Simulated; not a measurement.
# Au(100) / 2 × (2 Ag(100), 2 Au(100)) / Au(100): do interface resistances add?

Aim: resistance against the number of bilayers, first Au(100) / 2 × (2 Ag(100), 2 Au(100)) / Au(100).

Program: an electronic-structure code. Level of theory: plane-wave DFT, PBE, PAW files; ballistic transport by layer matching (Landauer), zero bias; PAW set soft_1, in the first sound run; inputs show where later runs differ. Results are calculated unless marked as measured.

## (1) Set-up

The cell holds 14 atoms: 10 Au and 4 Ag. Cell: a = 2.884 Å, b = 2.884 Å, c = 28.596 Å, α = 90.0°, β = 90.0°, γ = 90.0°. It derives from Au and Ag. Regions: lead, 8 atoms (8 Au); films, 6 atoms (4 Ag and 2 Au). The structure is stacked along c, and the current runs across the ab planes.

## (2) With 2 films

The film is laid into the lead at the lead's in-plane lattice, and the cell closes on the lead's own image. The mesh across the current, 26×26, is finer than the density's, because channels open and close sharply across the zone. Energies from -1 to 1 eV in steps of 0.036 eV cover the slope of the Fermi function at 300 K, so the program can form a conductance.

The input, input.yaml:

```yaml
crystal:
  lattice:
    - [2.8837582304, 0.0, 0.0]
    - [0.0, 2.8837582304, 0.0]
    - [0.0, 0.0, 28.5955430452]
  atoms:
    - { symbol: Au, position: [0.0, 0.0, 0.0356545948] }
    - { symbol: Au, position: [0.5, 0.5, 0.1069637844] }
    - { symbol: Au, position: [0.0, 0.0, 0.1782729739] }
    - { symbol: Au, position: [0.5, 0.5, 0.2495821635] }
    - { symbol: Ag, position: [0.0, 0.0, 0.3211002713] }
    - { symbol: Ag, position: [0.5, 0.5, 0.3928272974] }
    - { symbol: Au, position: [0.0, 0.0, 0.4643454052] }
    - { symbol: Au, position: [0.5, 0.5, 0.5356545948] }
    - { symbol: Ag, position: [0.0, 0.0, 0.6071727026] }
    - { symbol: Ag, position: [0.5, 0.5, 0.6788997287] }
    - { symbol: Au, position: [0.0, 0.0, 0.7504178365] }
    - { symbol: Au, position: [0.5, 0.5, 0.8217270261] }
    - { symbol: Au, position: [0.0, 0.0, 0.8930362156] }
    - { symbol: Au, position: [0.5, 0.5, 0.9643454052] }
kpoints:
  mp_grid: { grid: [13, 13, 1] }
hamiltonian:
  xc: pbe
  pseudopotentials: { kind: paw, paw: { folder: soft_1 } }
scf:
  occupations: { method: fermi_dirac, width: 0.1 }
output:
  transmission: { leads: [[0, 1]], kmesh: [26, 26], e_range: [-1.0, 1.0], de: 0.036 }
  write_potential: true
  write_density: true
  volumetric_format: npy
  elf: true
```

On the command line:

```sh
> dft run input.yaml --threads 4 --pin off --max-ram 8192MiB --backend cpu --events-out ev --progress --plain --runs-dir out
```

Numbers of over 12 decimals in the logs are rounded to 6 here.

The log of the run:

```text
Engine: dft, x86_64-unknown-linux-gnu
Pseudopotentials: kind: paw
Pseudopotential: Au, paw, valence charge 19, recommended cutoff 420 eV (normal), soft_1/Au.paw
Pseudopotential: Ag, paw, valence charge 19, recommended cutoff 420 eV (normal), soft_1/Ag.paw
Functional definition: PBE
  parameter kappa = 0.804
  parameter beta = 0.066725
  exchange = pbe_x(kappa = kappa, mu = beta*pi^2/3)
  correlation = pbe_c(beta = beta)
Crystal: 14 atoms, lattice volume = 237.802 Å³
Basis set: ecut = 420 eV, 4619 PW (Γ)
Bands: 160, of which v1, the nominal top of the filled ones, is band 133 counted from 1 (132 counted from 0)
Symmetry: 16 space group operations
Space group: P4/nmm (ITA 129), of the structure as read, at distance tolerance 6.2e-5 Å
k-points: 28 of 169
Non-local potential: Au, projectors of the file, l = 0: 3, l = 1: 2, l = 2: 2, l = 3: 1
Non-local potential: Ag, projectors of the file, l = 0: 3, l = 1: 2, l = 2: 2, l = 3: 1
PAW form: soft (Blöchl's): semilocal exchange-correlation on the pseudo side does not see the compensation charge
PAW one-centre angular grid: Au, 590 points (default); XC on 64 Gauss nodes
PAW one-centre angular grid: Ag, 590 points (default); XC on 64 Gauss nodes
Initial density: superposition of atomic densities (chi_scale 0.1, normalization cell, long waves of neutral atoms (reshape's long-wave potential 26.53 eV rms, cloud 2.81 Å wide))
Initial wavefunctions: pseudopotential atomic-orbital guess
Functional: x = pbe(κ = 0.804, μ = 0.219515), c = pbe(β = 0.066725)
SCF iter   1: F=—  HF=-161898.798436 eV  |F-HF|=—  |Δ(HF+E_count)|=         —  Δρ=1.50e-1  dr2=2.52e2  ethr=3.10e-3  ⟨swp⟩=5.1  Hψ=13973  notcnv=0  defer=194
preconditioner: auto → Kerker (q_TF=auto, 2.780 Å⁻¹)  [metal: Δε(μ)=0.016 eV  Ē_g=10.633 eV  σ=0.100 eV  W_gap=0.04  n_scr=84 (ndim 8)  ℏωp=29.9 eV  f_vac=0.000  D(μ)=8.62/eV (n_scr^D=74)]
SCF iter   2: F=—  HF=-161885.077112 eV  |F-HF|=—  |Δ(HF+E_count)|=    1.37e1  Δρ=7.85e-2  dr2=1.06e2  ethr=3.10e-3  ⟨swp⟩=2.6  Hψ=7563  notcnv=0  defer=362
SCF iter   3: F=—  HF=-161876.659652 eV  |F-HF|=—  |Δ(HF+E_count)|=    8.42e0  Δρ=2.44e-2  dr2=1.92e1  ethr=3.10e-3  ⟨swp⟩=2.9  Hψ=7061  notcnv=0  defer=406
SCF iter   4: F=—  HF=-161874.870786 eV  |F-HF|=—  |Δ(HF+E_count)|=    1.79e0  Δρ=1.03e-2  dr2=3.07e0  ethr=3.10e-3  ⟨swp⟩=2.3  Hψ=5422  notcnv=0  defer=434
SCF iter   5: F=—  HF=-161874.634939 eV  |F-HF|=—  |Δ(HF+E_count)|=   2.36e-1  Δρ=5.63e-3  dr2=1.07e0  ethr=1.15e-3  ⟨swp⟩=2.1  Hψ=5265  notcnv=0  defer=436
SCF iter   6: F=—  HF=-161874.593931 eV  |F-HF|=—  |Δ(HF+E_count)|=   4.10e-2  Δρ=2.25e-3  dr2=5.58e-1  ethr=4.02e-4  ⟨swp⟩=1.6  Hψ=4155  notcnv=0  defer=436
SCF iter   7: F=—  HF=-161874.583112 eV  |F-HF|=—  |Δ(HF+E_count)|=   1.08e-2  Δρ=1.33e-3  dr2=2.33e-1  ethr=2.10e-4  ⟨swp⟩=1.1  Hψ=4641  notcnv=0  defer=436
SCF iter   8: F=—  HF=-161874.577907 eV  |F-HF|=—  |Δ(HF+E_count)|=   5.21e-3  Δρ=5.69e-4  dr2=1.68e-2  ethr=8.76e-5  ⟨swp⟩=1.1  Hψ=4399  notcnv=0  defer=436
SCF iter   9: F=—  HF=-161874.577626 eV  |F-HF|=—  |Δ(HF+E_count)|=   2.81e-4  Δρ=2.08e-4  dr2=1.28e-3  ethr=6.30e-6  ⟨swp⟩=1.0  Hψ=4126  notcnv=0  defer=436
SCF iter  10: F=—  HF=-161874.577576 eV  |F-HF|=—  |Δ(HF+E_count)|=   5.04e-5  Δρ=7.74e-5  dr2=2.40e-4  ethr=4.83e-7  ⟨swp⟩=1.1  Hψ=4048  notcnv=0  defer=436
SCF iter  11: F=—  HF=-161874.577591 eV  |F-HF|=—  |Δ(HF+E_count)|=   1.54e-5  Δρ=3.05e-5  dr2=2.80e-5  ethr=9.01e-8  ⟨swp⟩=1.0  Hψ=4044  notcnv=0  defer=436
SCF iter  12: F=—  HF=-161874.577510 eV  |F-HF|=—  |Δ(HF+E_count)|=   8.13e-5  Δρ=1.04e-5  dr2=4.01e-6  ethr=1.05e-8  ⟨swp⟩=1.4  Hψ=4340  notcnv=0  defer=436
SCF iter  13: F=—  HF=-161874.577510 eV  |F-HF|=—  |Δ(HF+E_count)|=   1.32e-7  Δρ=4.88e-6  dr2=8.33e-7  ethr=1.51e-9  ⟨swp⟩=1.1  Hψ=4058  notcnv=0  defer=436
SCF iter  14: F=—  HF=-161874.577510 eV  |F-HF|=—  |Δ(HF+E_count)|=   3.19e-8  Δρ=2.41e-6  dr2=1.21e-7  ethr=3.13e-10  ⟨swp⟩=1.0  Hψ=4045  notcnv=0  defer=436
SCF iter  15: F=-161874.577510 eV  HF=-161874.577510 eV  |F-HF|=2.40e-8  |Δ(HF+E_count)|=   6.69e-9  Δρ=1.00e-6  dr2=2.49e-8  ethr=3.76e-11  ⟨swp⟩=11.0  Hψ=16997  notcnv=0
SCF 1 converged in 15 iterations: F = -161874.577510 eV  dr2 = 2.49e-8
  greatest PAW one-centre occupation: 1.001 electrons in one spin orbital (limit 2), on the Ag atom at site 9 (counted from 0), in its partial waves of l = 0
transmission: 443 of 4410 steps passed
transmission: 882 of 4410 steps passed
[...]
transmission: 4410 of 4410 steps passed
SCF converged after 15 iterations
Free energy (F): -161874.577510 eV
Harris-Foulkes:  -161874.577510 eV  (|F-HF|=2.40e-8)
Internal energy: -161874.453209 eV  (E = F + TS)
E sigma→0 (E₀):  -161874.515360 eV
Entropy (-TS):   -0.124301 eV (-8.879 meV/atom)
Fermi energy:    19.753257 eV
--- Per-component energies (eV) ---
  E_band       = -3007.181071
  E_kinetic    = 7655.050838
  E_local      = -25260.900826  (includes V_loc(G=0)·N_el)
  E_nonlocal   = 1106.184236
  E_hartree    = 11438.532373
  E_xc         = -2792.713080
  E_vxc        = -3424.915386  (∫ρ·V_xc dr)
  E_paw        = -113136.570329  (= ΣΔE_a)
  E_vpaw       = -5959.684525  (= ΣTr[D̂ρ^β])
  E_aug_tail   = 0.018690  (compensation charges beyond the density's cutoff)
  E_ewald      = -40884.055112
  E_smearing   = -0.124301  (= −TS)
  E_closure    = 0.000000  (closes the sum)
  Σ components = -161874.577510   (vs F -161874.577510, Δ=0.00e0)
--- Band table (eV; the first three rows and the last of 28) ---
  k-point 0: bands = [... 129 lower, 17.5204, 17.5464, 17.5531, 17.6500, 17.6514, 17.6514, 17.9502, 17.9502, ... 23 higher]
  k-point 1: bands = [... 129 lower, 17.4960, 17.5055, 17.5157, 17.6042, 17.7590, 17.9362, 18.1545, 18.2760, ... 23 higher]
  k-point 2: bands = [... 129 lower, 17.5383, 17.5560, 17.5709, 17.6562, 17.8071, 17.8734, 18.9765, 19.1730, ... 23 higher]
  k-point 27: bands = [... 129 lower, 21.1944, 21.8446, 21.9098, 22.4223, 22.7669, 23.2845, 23.5659, 23.7251, ... 23 higher]
--- Transmission ---
  basis      : 69 plane waves across, 42 finite elements along
  points     : 105, standing for a mesh of 26 x 26
  filling    : by the input's occupations and mesh, since the crystals that have channels conduct as metals do. If one of these is a semiconductor, that mesh has misplaced its level
  energies   : 56 from -1.000000 to 0.980000 eV about the Fermi level, 0.036000 eV apart; the leads are filled to 0.000000 eV, and channels, transmission and decay are at 0.008000 eV
  crystal 0  : Au1, at the sites [0, 1], period 2.0391 Å, over 16.31 Å; its Hamiltonian steps by up to 1.0 meV
    offset         : up to 0.0000 Å between an atom of the period and one for which it stands
    filled         : 26.2 meV over the level at which it is neutral
    channels       : 9.423077e-1 a spin
    conductance    : 8.8225e14 S/m² at 300 K; may be off by some 0.0 % by where its bands' edges are placed, 5.0 % from the k-mesh, 0.4 % from the distance to neutral
    slowest decay  : 0.0367 /Å at (0.4615, 0.4231)
  junction   : crystal 0 to crystal 0, 0.70 to 27.25 Å
    transmission   : 8.346094e-1 a spin
    conductance    : 7.7704e14 S/m² at 300 K (7.8851e14 on every other point, 7.7701e14 on every other energy)
    error estimate : 0.0 % from the energy spacing and 0.0 % from band edges of the leads and from resonances (wavevectors taken as independent; lower de), 4.8 % from the k-mesh, 0.1 % from the steps of its leads' Hamiltonians or their offsets (lay more layers), 0.4 % from the distance to neutral
    resistance     : 1.5346e-4 Ω µm² beyond half of each lead's own
```

Wall time 2.1 min (4 threads of Intel Xeon Platinum 8488C (Sapphire Rapids), shared host); peak memory 1.5 GiB.

The column dr2 measures how far the density is from self-consistency, as an energy; F and HF (Harris–Foulkes) agree once it is small.

This step gave:

```yaml
free_energy: -161874.5775 eV
energy_at_zero_smearing: -161874.5154 eV
fermi_energy: 19.75 eV
cell_area: 8.316 Å²
step_of_the_lead_s_potential: 1 meV
ballistic_conductance_of_the_lead: 8.82e14 S/m²
estimated_errors_of_the_lead_s_conductance: 0, 5, 0.4 % (band edges, k-mesh, distance from neutral)
lead_conductance_per_cell: 0.9469 G₀
conductance_of_the_junction: 7.77e14 S/m²
junction_conductance_per_cell: 0.8340 G₀
estimated_errors_of_the_junction_s_conductance: 0, 0, 4.8, 0.1, 0.4 % (energy step, band edges, k-mesh, leads' steps, distance from neutral)
area_resistance_that_the_stack_adds_contact_term_taken_off_spin_by_spin: 0.1535 fΩ m²
```

Per spin. Transmission, zone mean against energy, zero at the Fermi level:

| energy (eV) | transmission, zone mean |
| --- | --- |
| -1.000 | 0.691 |
| -0.928 | 0.706 |
| -0.856 | 0.712 |
| -0.784 | 0.735 |
| -0.712 | 0.757 |
| -0.676 | 0.761 |
| -0.604 | 0.767 |
| -0.532 | 0.773 |
| -0.460 | 0.778 |
| -0.388 | 0.784 |
| -0.316 | 0.788 |
| -0.244 | 0.793 |
| -0.172 | 0.800 |
| -0.100 | 0.817 |
| -0.028 | 0.831 |
| 0.008 | 0.835 |
| 0.080 | 0.846 |
| 0.152 | 0.851 |
| 0.224 | 0.855 |
| 0.296 | 0.859 |
| 0.368 | 0.846 |
| 0.440 | 0.854 |
| 0.512 | 0.842 |
| 0.584 | 0.853 |
| 0.656 | 0.855 |
| 0.692 | 0.860 |
| 0.764 | 0.864 |
| 0.836 | 0.850 |
| 0.908 | 0.851 |
| 0.980 | 0.849 |

Per spin. Table of open channels, zone mean, lead by energy, zero at the Fermi level:

| energy (eV) | open channels, zone mean, lead |
| --- | --- |
| -1.000 | 0.818 |
| -0.964 | 0.842 |
| -0.892 | 0.842 |
| -0.856 | 0.824 |
| -0.784 | 0.848 |
| -0.748 | 0.859 |
| -0.676 | 0.871 |
| -0.640 | 0.883 |
| -0.568 | 0.889 |
| -0.532 | 0.901 |
| -0.460 | 0.901 |
| -0.424 | 0.913 |
| -0.352 | 0.913 |
| -0.316 | 0.895 |
| -0.244 | 0.907 |
| -0.208 | 0.919 |
| -0.136 | 0.930 |
| -0.100 | 0.930 |
| -0.028 | 0.942 |
| 0.008 | 0.942 |
| 0.080 | 0.966 |
| 0.116 | 0.966 |
| 0.188 | 0.978 |
| 0.224 | 0.978 |
| 0.296 | 0.996 |
| 0.332 | 0.996 |
| 0.404 | 0.984 |
| 0.440 | 0.984 |
| 0.512 | 0.978 |
| 0.548 | 0.990 |
| 0.620 | 1.00 |
| 0.656 | 1.01 |
| 0.728 | 1.01 |
| 0.764 | 1.03 |
| 0.836 | 1.01 |
| 0.872 | 1.02 |
| 0.944 | 1.03 |
| 0.980 | 1.04 |

Transmission over k1 and k2. At 0.0080 eV from the Fermi level.

Values, 12 rows by 16 columns, each cell a mean:
```
0.01 0.28 0.54 0.62 0.71 0.92 0.98 0.99 1.00 0.99 0.98 0.85 0.65 0.61 0.47 0.14
0.23 0.53 0.50 0.86 0.94 0.98 1.00 1.00 1.00 1.00 1.00 0.96 0.93 0.73 0.46 0.57
0.26 0.65 0.91 0.94 0.99 0.99 0.99 0.97 0.97 0.98 0.99 0.99 0.97 0.93 0.82 0.63
1.17 0.92 0.97 0.99 0.99 0.94 0.87 0.85 0.85 0.85 0.89 0.97 0.99 0.99 0.96 0.86
1.00 0.99 1.00 1.00 0.95 0.84 0.82 0.89 0.92 0.86 0.81 0.88 0.98 1.00 1.00 0.98
0.38 1.00 1.00 0.99 0.93 0.83 0.90 0.99 1.00 0.96 0.85 0.86 0.96 1.00 1.00 1.00
0.46 0.99 1.00 0.99 0.94 0.83 0.87 0.96 0.98 0.93 0.83 0.87 0.97 1.00 1.00 0.99
1.43 0.97 0.99 1.00 0.98 0.87 0.81 0.84 0.86 0.82 0.82 0.92 0.99 1.00 0.98 0.96
0.59 0.82 0.94 0.98 0.99 0.98 0.94 0.91 0.91 0.92 0.95 0.99 0.99 0.96 0.93 0.71
0.30 0.54 0.77 0.93 0.96 1.00 1.00 1.00 0.99 1.00 1.00 0.99 0.94 0.91 0.62 0.65
0.09 0.53 0.46 0.65 0.90 0.96 0.99 1.00 1.00 1.00 0.98 0.95 0.83 0.51 0.53 0.39
0.00 0.05 0.29 0.40 0.39 1.32 1.11 0.53 0.54 0.64 1.31 1.00 0.32 0.42 0.18 0.02
```
Columns: k1 (b1) from -0.5 to 0.462; rows upwards: k2 (b2) from -0.5 to 0.462.

Open channels over k1 and k2. At 0.0080 eV from the Fermi level.

Ten even steps from '0' (0.00) to '9' (2.00):
```
00055555555555555555555500
00555555555555555555555550
05555555555555555555555555
05555555555555555555555555
05555555555555555555555555
05555555555555555555555555
05555555555555555555555555
95555555555555555555555555
95555555555555555555555555
95555555555555555555555555
05555555555555555555555555
05555555555555555555555555
05555555555555555555555555
05555555555555555555555555
05555555555555555555555555
95555555555555555555555555
95555555555555555555555555
95555555555555555555555555
05555555555555555555555555
05555555555555555555555555
05555555555555555555555555
05555555555555555555555555
05555555555555555555555555
00555555555555555555555550
00055555555555555555555500
00000000999000009990000000
```
Columns: k1 (b1) from -0.5 to 0.462; rows upwards: k2 (b2) from -0.5 to 0.462.

Electrostatic potential energy in the ca plane at fractional y = 0.000, with atoms of Au and Ag within 0.2 Å of it. With pseudopotentials it is smooth inside the atoms' cores, unlike the true potential.

Values in eV, 5 rows by 16 columns, each cell a mean:
```
-11 -20  19  22  -7 -23  17  22   4  -4  16  22   2 -26  12  22
 13   9  21  21  14   7  21  21  17   9  21  21  17   5  20  21
 20  19  21  20  20  19  21  20  21  19  21  20  21  19  21  20
  5  -2  20  21   7  -4  20  21  12   0  20  22  13  -7  18  21
-14 -24  18  22 -11 -26  16  22   2   1  15  23  -2 -28   9  23
```
Columns run along c (16.0 Å, from fractional 0.01 to 0.57 of the cell; values clipped at the 3rd and 97th percentile), rows up along a (2.9 Å). Atoms in or near the plane, at fractional coordinates: Au at (0.04, 0.00), Au at (0.18, 0.00), Ag at (0.32, 0.00), Au at (0.46, 0.00).

ELF in the ca plane at fractional y = 0.000, with atoms of Au and Ag within 0.2 Å of it. It is the smooth field of the valence electrons, not physical close to the nuclei.

Values, 5 rows by 16 columns, each cell a mean:
```
0.46 0.54 0.21 0.16 0.43 0.56 0.23 0.14 0.33 0.55 0.21 0.17 0.37 0.58 0.28 0.14
0.28 0.31 0.20 0.19 0.26 0.32 0.20 0.20 0.20 0.26 0.18 0.16 0.25 0.34 0.21 0.20
0.21 0.21 0.20 0.20 0.20 0.22 0.20 0.22 0.18 0.17 0.19 0.16 0.21 0.23 0.20 0.22
0.34 0.39 0.20 0.18 0.32 0.40 0.20 0.18 0.23 0.35 0.18 0.16 0.29 0.42 0.23 0.18
0.50 0.60 0.21 0.15 0.47 0.63 0.24 0.13 0.37 0.63 0.22 0.17 0.40 0.65 0.30 0.13
```
Columns run along c (16.0 Å, from fractional 0.01 to 0.57 of the cell), rows up along a (2.9 Å). Atoms in or near the plane, at fractional coordinates: Au at (0.04, 0.00), Au at (0.18, 0.00), Ag at (0.32, 0.00), Au at (0.46, 0.00).

Valence density in the ca plane at fractional y = 0.000, with atoms of Au and Ag within 0.2 Å of it. It is the smooth field of the valence electrons, not physical close to the nuclei.

Ten steps, logarithmic in the rise over the least value, from '0' (0 e/Å³) to '9' (20 e/Å³), each cell a mean:
```
36887410000368875100001589852000014788631000
24665210000246653100001356631000013566420000
12332100110123321001100123210000001233210110
01111001110011110011110001100000000111100111
01221101110012211011100011100000001122100111
13554210000135542100000245420000012455310000
36776310000257874100001478741000014677521000
47897410000368985200002689962000015798731000
```
Columns run along c (16.0 Å, from fractional 0.01 to 0.57 of the cell), rows up along a (2.9 Å). Atoms in or near the plane, at fractional coordinates: Au at (0.04, 0.00), Au at (0.18, 0.00), Ag at (0.32, 0.00), Au at (0.46, 0.00).

The lead's potential steps by 1 meV from period to period, small in itself. The program estimates the junction's conductance to 4.8 % from the k-mesh, 0.4 % from the leads' distance from neutral and 0.1 % from their steps.

By hand: 1/G − 1/G_lead = 1/0.7770 − 1/0.8822 = 0.153 fΩ m² with G in 10¹⁵ S/m².

## (3) With 3 films, bilayers 3

The stack now holds 3 films; the k-mesh follows the cell, and the energies span -0.27 to 0.27 eV.

System of this step: Au(100) / 3 × (2 Ag(100), 2 Au(100)) / Au(100). The cell holds 18 atoms: 12 Au and 6 Ag. Its edges and angles: a = 2.884 Å, b = 2.884 Å, c = 36.776 Å, α = 90.0°, β = 90.0°, γ = 90.0°. It derives from Au and Ag. Regions: lead, 8 atoms (8 Au); films, 10 atoms (6 Ag and 4 Au). The structure is stacked along c, and the current runs across the ab planes.

The input, input.yaml:

```yaml
crystal:
  lattice:
    - [2.8837582304, 0.0, 0.0]
    - [0.0, 2.8837582304, 0.0]
    - [0.0, 0.0, 36.7759395677]
  atoms:
    - { symbol: Au, position: [0.0, 0.0, 0.0277236289] }
    - { symbol: Au, position: [0.5, 0.5, 0.0831708866] }
    - { symbol: Au, position: [0.0, 0.0, 0.1386181444] }
    - { symbol: Au, position: [0.5, 0.5, 0.1940654021] }
    - { symbol: Ag, position: [0.0, 0.0, 0.2496751066] }
    - { symbol: Ag, position: [0.5, 0.5, 0.3054472577] }
    - { symbol: Au, position: [0.0, 0.0, 0.3610569622] }
    - { symbol: Au, position: [0.5, 0.5, 0.4165042199] }
    - { symbol: Ag, position: [0.0, 0.0, 0.4721139244] }
    - { symbol: Ag, position: [0.5, 0.5, 0.5278860756] }
    - { symbol: Au, position: [0.0, 0.0, 0.5834957801] }
    - { symbol: Au, position: [0.5, 0.5, 0.6389430378] }
    - { symbol: Ag, position: [0.0, 0.0, 0.6945527423] }
    - { symbol: Ag, position: [0.5, 0.5, 0.7503248934] }
    - { symbol: Au, position: [0.0, 0.0, 0.8059345979] }
    - { symbol: Au, position: [0.5, 0.5, 0.8613818556] }
    - { symbol: Au, position: [0.0, 0.0, 0.9168291134] }
    - { symbol: Au, position: [0.5, 0.5, 0.9722763711] }
kpoints:
  mp_grid: { grid: [13, 13, 1] }
hamiltonian:
  xc: pbe
  pseudopotentials: { kind: paw, paw: { folder: soft_1 } }
scf:
  occupations: { method: fermi_dirac, width: 0.1 }
output:
  transmission:
    leads: [[0, 1]]
    kmesh: [26, 26]
    e_range: [-0.27, 0.27]
    de: 0.036
  write_potential: true
  write_density: true
  volumetric_format: npy
```

The log of the run:

```text
[...]
Crystal: 18 atoms, lattice volume = 305.831 Å³
Basis set: ecut = 420 eV, 5943 PW (Γ)
Bands: 206, of which v1, the nominal top of the filled ones, is band 171 counted from 1 (170 counted from 0)
Symmetry: 16 space group operations
[...]
k-points: 28 of 169
[...]
--- Transmission ---
  basis      : 69 plane waves across, 51 finite elements along
  points     : 105, standing for a mesh of 26 x 26
[...]
filled         : 33.8 meV over the level at which it is neutral
    channels       : 9.423077e-1 a spin
[...]
slowest decay  : 0.0099 /Å at (0.5000, 0.2308)
  junction   : crystal 0 to crystal 0, 0.70 to 35.43 Å
    transmission   : 8.133963e-1 a spin
[...]
resistance     : 1.9356e-4 Ω µm² beyond half of each lead's own
[key lines of the parts left out:]
SCF converged after 15 iterations
Free energy (F): -203358.327469 eV
Fermi energy:    19.590498 eV
```

Elapsed: 74 s, on 4 threads; peak memory 2.2 GiB.

Numbers from this step:

- free energy: -203358.3275 eV
- energy at zero smearing: -203358.2635 eV
- Fermi energy: 19.59 eV
- step of the lead's potential: 2.3 meV
- ballistic conductance of the lead: 8.83e14 S/m²
- estimated errors of the lead's conductance: 0, 5, 0.5 % (band edges, k-mesh, distance from neutral)
- lead conductance per cell: 0.9482 G₀
- conductance of the junction: 7.54e14 S/m²
- junction conductance per cell: 0.8097 G₀
- estimated errors of the junction's conductance: 0, 0, 5.6, 0.3, 0.8 % (energy step, band edges, k-mesh, leads' steps, distance from neutral)
- area resistance that the stack adds (contact term taken off, spin by spin): 0.1936 fΩ m²

Per spin. Transmission, zone mean against energy, zero at the Fermi level:

| energy (eV) | transmission, zone mean |
| --- | --- |
| -0.270 | 0.769 |
| -0.234 | 0.770 |
| -0.198 | 0.773 |
| -0.162 | 0.779 |
| -0.126 | 0.782 |
| -0.090 | 0.786 |
| -0.054 | 0.799 |
| -0.018 | 0.809 |
| 0.018 | 0.813 |
| 0.054 | 0.817 |
| 0.090 | 0.822 |
| 0.126 | 0.828 |
| 0.162 | 0.830 |
| 0.198 | 0.829 |
| 0.234 | 0.825 |
| 0.270 | 0.825 |

The conductance of the junction is 7.5e14 S/m², 2.9 % under the 7.8e14 S/m² of the last finished run, within the error estimates, leads' steps apart, of 4.8 and 5.6 %.

[end of part 1 of 2]

[Logs are printed without paths, hosts, clocks, repeated set-up lines and the standing remarks that a program may print on its own settings, such as how far it seeks lower states.]

[Hosts, paths, dates, database ids (printed as entryN), source tags and the programs' standing remarks are cut or masked in the printed files.]
